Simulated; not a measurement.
# SiC/NbB2: a contact from a semiconductor to a metal, part 4 of 5

Aim: where the metal's Fermi level sits in the semiconductor's gap in SiC/NbB2, and what the stack passes. The semiconductor is SiC zinc blende(111), undoped, with its far face capped by hydrogen, and the metal is NbB2 AlB2(0001), with SiC wurtzite(0001) between them (whole bilayers). After relaxation the nearest pair at the metal is B–Si at 2.87 Å, at a slant, too long for a bond. The common net has a side of 3.09 Å, which strains the semiconductor by -0.2 %, the layer between by +0.0 % and the metal by -0.6 %, against typed lattice constants near PBE's. The first steps treat the bulk crystals alone.

PBE DFT, plane waves, PAW files; PAW set soft_1 (the session's first sound run).

So far. Step 4 (Relaxing the interfaces): The largest force component on a free atom ends at 0.0084 eV/Å. At one or more of this run's solves the program warned of density in the dipole ramp over its bound, where dipole, forces and levels can be off. Step 5 (T(E) from the semiconductor into the metal, atomic …): The semiconductor's channels close between -1.30 and +0.10 eV. In the worse lead the potential repeats within 18 meV, which the program lets pass.

**6. T(E) from the semiconductor into the metal, atomic planes in the barrier 16, gap between the electrodes 22.65 Å**

Level of this step: PBE DFT, plane waves, PAW files; ballistic transmission by layer matching between semi-infinite leads; PAW set soft_1.

System of this step: SiC/NbB2. The cell holds 49 atoms: 15 C, 15 Si, 12 B, 6 Nb and 1 H. Cell: a = 3.090 Å, b = 3.090 Å, c = 71.979 Å, α = 90.0°, β = 90.0°, γ = 120.0°. Regions: left electrode, 14 atoms (7 C and 7 Si); barrier, 16 atoms (8 C and 8 Si); right electrode, 18 atoms (12 B and 6 Nb). Vacuum lies along c.

A thicker layer between them.

The input, input.yaml:

```yaml
crystal:
  lattice:
    - [3.09, 0.0, 0.0]
    - [-1.545, 2.6760184977, 0.0]
    - [0.0, 0.0, 71.9793563523]
  atoms:
    - { symbol: C, position: [0.66666667, 0.33333333, 0.112532265] }
    - { symbol: Si, position: [0.0, 0.0, 0.1213284835] }
    - { symbol: C, position: [0.0, 0.0, 0.1476761583] }
    - { symbol: Si, position: [0.33333333, 0.66666667, 0.1564723769] }
    - { symbol: C, position: [0.33333333, 0.66666667, 0.1828200516] }
    - { symbol: Si, position: [0.66666667, 0.33333333, 0.1916162702] }
    - { symbol: C, position: [0.66666667, 0.33333333, 0.2179639449] }
    - { symbol: Si, position: [0.0, 0.0, 0.2267601635] }
    - { symbol: C, position: [0.0, 0.0, 0.2531078382] }
    - { symbol: Si, position: [0.33333333, 0.66666667, 0.2619040568] }
    - { symbol: C, position: [0.33333333, 0.66666667, 0.2882517315] }
    - { symbol: Si, position: [0.66666667, 0.33333333, 0.2970479501] }
    - { symbol: C, position: [0.66666667, 0.33333333, 0.3233860144] }
    - { symbol: Si, position: [0.0, 0.0, 0.3321866467] }
    - { symbol: C, position: [0.0, 0.0, 0.3585282689] }
    - { symbol: Si, position: [0.33333333, 0.66666667, 0.3673878923] }
    - { symbol: C, position: [0.33333333, 0.66666667, 0.3938088832] }
    - { symbol: Si, position: [0.0, 0.0, 0.4026603163] }
    - { symbol: C, position: [0.0, 0.0, 0.4290903302] }
    - { symbol: Si, position: [0.33333333, 0.66666667, 0.4379553391] }
    - { symbol: C, position: [0.33333333, 0.66666667, 0.4645208706] }
    - { symbol: Si, position: [0.0, 0.0, 0.4733723037] }
    - { symbol: C, position: [0.0, 0.0, 0.4998023175] }
    - { symbol: Si, position: [0.33333333, 0.66666667, 0.5086673265] }
    - { symbol: C, position: [0.33333333, 0.66666667, 0.5352328579] }
    - { symbol: Si, position: [0.0, 0.0, 0.544084291] }
    - { symbol: C, position: [0.0, 0.0, 0.5705143049] }
    - { symbol: Si, position: [0.33333333, 0.66666667, 0.5793793138] }
    - { symbol: C, position: [0.33333333, 0.66666667, 0.6059448453] }
    - { symbol: Si, position: [0.0, 0.0, 0.6151535256] }
    - { symbol: B, position: [0.33333333, 0.66666667, 0.6472886717] }
    - { symbol: B, position: [0.66666667, 0.33333333, 0.6463645721] }
    - { symbol: Nb, position: [0.0, 0.0, 0.6707125845] }
    - { symbol: B, position: [0.33333333, 0.66666667, 0.6934431569] }
    - { symbol: B, position: [0.66666667, 0.33333333, 0.6934431569] }
    - { symbol: Nb, position: [0.0, 0.0, 0.716699461] }
    - { symbol: B, position: [0.33333333, 0.66666667, 0.7399557652] }
    - { symbol: B, position: [0.66666667, 0.33333333, 0.7399557652] }
    - { symbol: Nb, position: [0.0, 0.0, 0.7632120694] }
    - { symbol: B, position: [0.33333333, 0.66666667, 0.7864683736] }
    - { symbol: B, position: [0.66666667, 0.33333333, 0.7864683736] }
    - { symbol: Nb, position: [0.0, 0.0, 0.8097246778] }
    - { symbol: B, position: [0.33333333, 0.66666667, 0.8329809819] }
    - { symbol: B, position: [0.66666667, 0.33333333, 0.8329809819] }
    - { symbol: Nb, position: [0.0, 0.0, 0.8562372861] }
    - { symbol: B, position: [0.33333333, 0.66666667, 0.8794935903] }
    - { symbol: B, position: [0.66666667, 0.33333333, 0.8794935903] }
    - { symbol: Nb, position: [0.0, 0.0, 0.9027498945] }
    - { symbol: H, position: [0.66666667, 0.33333333, 0.0972501055] }
kpoints:
  mp_grid: { grid: [12, 12, 1] }
scf:
  occupations: { method: fermi_dirac, width: 0.1 }
  max_iter: 150
hamiltonian:
  xc: pbe
  pseudopotentials: { kind: paw, paw: { folder: soft_1 } }
efield:
  axis: 3
  dipole_correction: true
output:
  transmission:
    kmesh: [18, 18]
    e_range: [-2.5, 2.5]
    de: 0.05
    leads: [[5, 7], [39, 42]]
  dos: { projected: true, e_range: [-6, 5], de: 0.05 }
  write_potential: true
  write_density: true
  volumetric_format: npy
```

Started as:

```bash
$ dft run input.yaml --threads 4 --pin off --max-ram 10240MiB --backend cpu --events-out ev --progress --plain --runs-dir out
```

Numbers of over 12 decimals in the logs are rounded to 6 here.

What it wrote:

```text
[...]
Crystal: 49 atoms, lattice volume = 595.190 Å³
Basis set: ecut = 420 eV, 11569 PW (Γ)
Bands: 167, of which v1, the nominal top of the filled ones, is band 118 counted from 1 (117 counted from 0)
Symmetry: 6 space group operations
[...]
k-points: 19 of 144 (time reversal used)
[...]
SCF iter   1: F=—  HF=-42567.148661 eV  |F-HF|=—  |Δ(HF+E_count)|=         —  Δρ=1.35e-1  dr2=3.70e2  ethr=3.10e-3  p=0.018 e·Å  D=5.41e-3 V/Å  ΔV_dip=-0.39 eV  dr2_dipole=6.05e1  V_vac-E_F(+/−)=6.98/7.56 eV  ⟨swp⟩=7.9  Hψ=17481  notcnv=0  defer=237
[...]
SCF iter  27: F=-42517.546476 eV  HF=-42517.546476 eV  |F-HF|=3.95e-8  |Δ(HF+E_count)|=   3.04e-8  Δρ=9.14e-7  dr2=4.63e-8  ethr=4.26e-11  p=-0.080 e·Å  D=-2.42e-2 V/Å  ΔV_dip=1.74 eV  dr2_dipole=2.69e-10  V_vac-E_F(+/−)=4.45/2.85 eV  ⟨swp⟩=6.1  Hψ=7269  notcnv=0
[...]
SCF 1 converged in 27 iterations: F = -42517.546476 eV  dr2 = 4.63e-8
[...]
transmission: 212 of 2109 steps passed
transmission: 424 of 2109 steps passed
[...]
transmission: 2109 of 2109 steps passed
[...]
SCF converged after 27 iterations
Free energy (F): -42517.546476 eV
[...]
Internal energy: -42517.308819 eV  (E = F + TS)
E sigma→0 (E₀):  -42517.427647 eV
Entropy (-TS):   -0.237657 eV (-4.850 meV/atom)
Fermi energy:    10.078951 eV
Dipole field:    D = -0.024234 V/Å  (p = -0.079711 e·Å, saw-weighted, corrected)
Work function:   Φ+ = 4.4545 eV (in doubt: plateau slope 8.6e-1 eV/Å)   Φ− = 2.8478 eV
[...]
--- Band table (eV; the first three rows and the last of 19) ---
  k-point 0: bands = [... 114 lower, 8.9312, 9.3522, 9.4910, 9.4910, 9.5074, 9.5074, 9.6970, 10.0448, ... 45 higher]
  k-point 1: bands = [... 114 lower, 9.1765, 9.2382, 9.3747, 9.5739, 9.9029, 9.9059, 9.9252, 10.2020, ... 45 higher]
  k-point 2: bands = [... 114 lower, 9.1162, 9.5545, 9.5754, 9.8835, 10.0319, 10.1799, 10.2403, 10.3304, ... 45 higher]
  k-point 18: bands = [... 114 lower, 9.4184, 9.4185, 10.4389, 10.4390, 10.4664, 11.1868, 11.2938, 11.3458, ... 45 higher]
--- Transmission ---
  basis      : 73 plane waves across, 57 finite elements along
  points     : 37, standing for a mesh of 18 x 18
[...]
channels       : 9.259259e-3 a spin
[...]
slowest decay  : 0.0872 /Å at (0.4444, 0.0000)
[...]
channels       : 1.330247e0 a spin
[...]
slowest decay  : 0.0452 /Å at (0.3333, 0.3333)
  junction   : crystal 0 to crystal 1, 19.48 to 54.67 Å
    transmission   : 0.000000e0 a spin
[...]
```

The job ended after 11 min (4 threads of Arm Neoverse N1, shared host; peak memory 3.5 GiB).

This step gave:

```
free energy                      : -42517.5465 eV
Fermi energy                     : 10.08 eV
channels of the lower lead       : 0.009259
potential step in the lower lead : 40.6 meV
```

One spin. The transmission, zone mean by energy, zero at the Fermi level:

```
energy (eV)  transmission, zone mean
      -2.50                    0.106
      -2.40                    0.106
      -2.35                    0.105
      -2.15                   0.0586
      -2.00                   0.0774
      -1.80                   0.0431
      -1.65                   0.0228
      -1.45                  0.00272
      -1.30                        0
      -1.10                        0
      -0.95                        0
      -0.80                        0
      -0.60                        0
      -0.45                        0
      -0.25                        0
      -0.10                        0
       0.00                        0
       0.10                        0
       0.25                   9.4e-9
       0.45                   1.1e-6
       0.60                   7.7e-6
       0.80                   1.0e-5
       0.95                   1.7e-5
       1.10                   4.6e-5
       1.30                   9.6e-5
       1.45                   1.7e-4
       1.65                  0.00884
       1.80                   0.0223
       2.00                   0.0414
       2.15                    0.132
       2.30                    0.142
       2.35                    0.121
       2.45                    0.173
       2.50                    0.149
```

One spin. The open channels, zone mean by energy, zero at the Fermi level:

```
energy (eV)  lower lead  upper lead
      -2.50        1.13       0.546
      -2.35       0.972       0.528
      -2.25       0.769       0.343
      -2.10       0.620       0.231
      -1.95       0.472       0.231
      -1.80       0.380       0.225
      -1.70       0.287       0.225
      -1.55       0.157       0.324
      -1.40     0.00617       0.509
      -1.30           0       0.491
      -1.15           0       0.602
      -1.00           0       0.756
      -0.90           0       0.830
      -0.75           0       0.904
      -0.60           0        1.03
      -0.45           0       0.997
      -0.35           0        1.03
      -0.20           0        1.24
      -0.05           0        1.33
       0.00     0.00926        1.33
       0.05     0.00926        1.38
       0.20      0.0648        1.55
       0.35      0.0648        1.69
       0.45       0.102        1.74
       0.60       0.139        1.81
       0.75       0.176        2.00
       0.90       0.176        1.98
       1.00       0.213        2.00
       1.15       0.306        2.03
       1.30       0.343        1.79
       1.40       0.343        1.83
       1.55       0.361        1.65
       1.70       0.472        1.73
       1.80       0.528        1.69
       1.95       0.602        1.82
       2.10       0.602        1.50
       2.25       0.639        1.90
       2.35       0.639        1.88
       2.50       0.806        1.95
```

Projected DOS an atom over height of the atomic layer and energy from the Fermi level. Layers: H C Si C Si C Si C Si C Si C Si C Si C Si C Si C Si C Si C Si C Si C Si C Si B2 Nb B2 Nb B2 Nb B2 Nb B2 Nb B2 Nb; projections on atoms miss part of the total, and the computed bands can run out at the top of the range; a column is the mean of 3 neighbouring layers, the last of those left over.

Values in states/eV, 22 rows by 15 columns, each cell a mean:
```
0.26 0.25 0.30 0.25 0.31 0.26 0.33 0.25 0.33 0.28 0.38 0.36 0.42 0.28 0.34
0.26 0.27 0.35 0.30 0.34 0.27 0.31 0.25 0.34 0.31 0.39 0.30 0.41 0.31 0.59
0.27 0.29 0.31 0.25 0.30 0.28 0.39 0.31 0.33 0.25 0.36 0.31 0.45 0.42 1.22
0.20 0.24 0.33 0.30 0.32 0.26 0.25 0.21 0.27 0.26 0.67 0.44 0.59 0.44 1.02
0.17 0.16 0.16 0.14 0.19 0.23 0.30 0.25 0.31 0.18 0.62 0.65 1.10 0.73 1.21
0.10 0.13 0.16 0.12 0.17 0.21 0.33 0.24 0.22 0.10 0.57 0.63 1.03 0.49 0.77
0.04 0.09 0.09 0.09 0.10 0.11 0.11 0.06 0.05 0.07 0.63 0.45 0.76 0.46 1.45
0.02 0.06 0.08 0.08 0.09 0.06 0.02 0.01 0.01 0.03 0.38 0.48 0.79 0.51 1.82
0.01 0.03 0.05 0.04 0.05 0.02 0.00 0.00 0.00 0.03 0.35 0.47 0.73 0.44 1.35
0.00 0.01 0.02 0.02 0.02 0.01 0.00 0.00 0.01 0.05 0.48 0.36 0.62 0.36 1.46
0.00 0.00 0.00 0.00 0.00 0.00 0.00 0.00 0.01 0.06 0.43 0.28 0.50 0.29 1.76
0.00 0.00 0.00 0.00 0.00 0.00 0.00 0.00 0.00 0.02 0.15 0.16 0.35 0.18 1.74
0.04 0.03 0.01 0.01 0.01 0.01 0.01 0.05 0.05 0.11 0.17 0.11 0.18 0.13 0.94
0.15 0.20 0.14 0.23 0.11 0.16 0.10 0.22 0.17 0.41 0.52 0.14 0.16 0.09 0.28
0.23 0.43 0.30 0.42 0.25 0.33 0.21 0.39 0.28 0.40 0.32 0.14 0.21 0.17 0.68
0.32 0.64 0.43 0.60 0.42 0.56 0.40 0.62 0.44 0.50 0.40 0.23 0.30 0.26 0.88
0.33 0.63 0.41 0.60 0.44 0.66 0.54 0.80 0.60 0.62 0.37 0.30 0.47 0.36 0.61
0.34 0.62 0.47 0.60 0.46 0.66 0.51 0.55 0.48 0.66 0.47 0.56 0.69 0.57 0.42
0.32 0.65 0.52 0.62 0.49 0.60 0.45 0.60 0.42 0.56 0.53 0.65 0.80 0.64 0.42
0.32 0.55 0.41 0.53 0.42 0.50 0.37 0.43 0.35 0.42 0.44 0.73 0.81 0.67 0.35
0.32 0.41 0.34 0.43 0.39 0.43 0.34 0.40 0.31 0.40 0.33 0.46 0.52 0.48 0.20
0.37 0.33 0.33 0.38 0.33 0.37 0.31 0.35 0.29 0.37 0.28 0.43 0.41 0.44 0.18
```
Columns: height of the atomic layer (Å) from 7.94 to 65.0 (not evenly spaced); rows upwards: energy from the Fermi level (eV) from -6 to 5.

The semiconductor's channels close between -1.40 and +0.00 eV. In the worse lead the potential repeats within 41 meV, which the program flags as too much for a lead, so a field runs through the lead, as a polar stacking gives, or the lead is short. At one or more of this run's solves the program warned of density in the dipole ramp over its bound, where dipole, forces and levels can be off.

[end of part 4 of 5]

[Logs are printed without paths, hosts, clocks, repeated set-up lines and the standing remarks that a program may print on its own settings, such as how far it seeks lower states.]

[Hosts, paths, dates, database ids (printed as entryN), source tags and the programs' standing remarks are cut or masked in the printed files.]
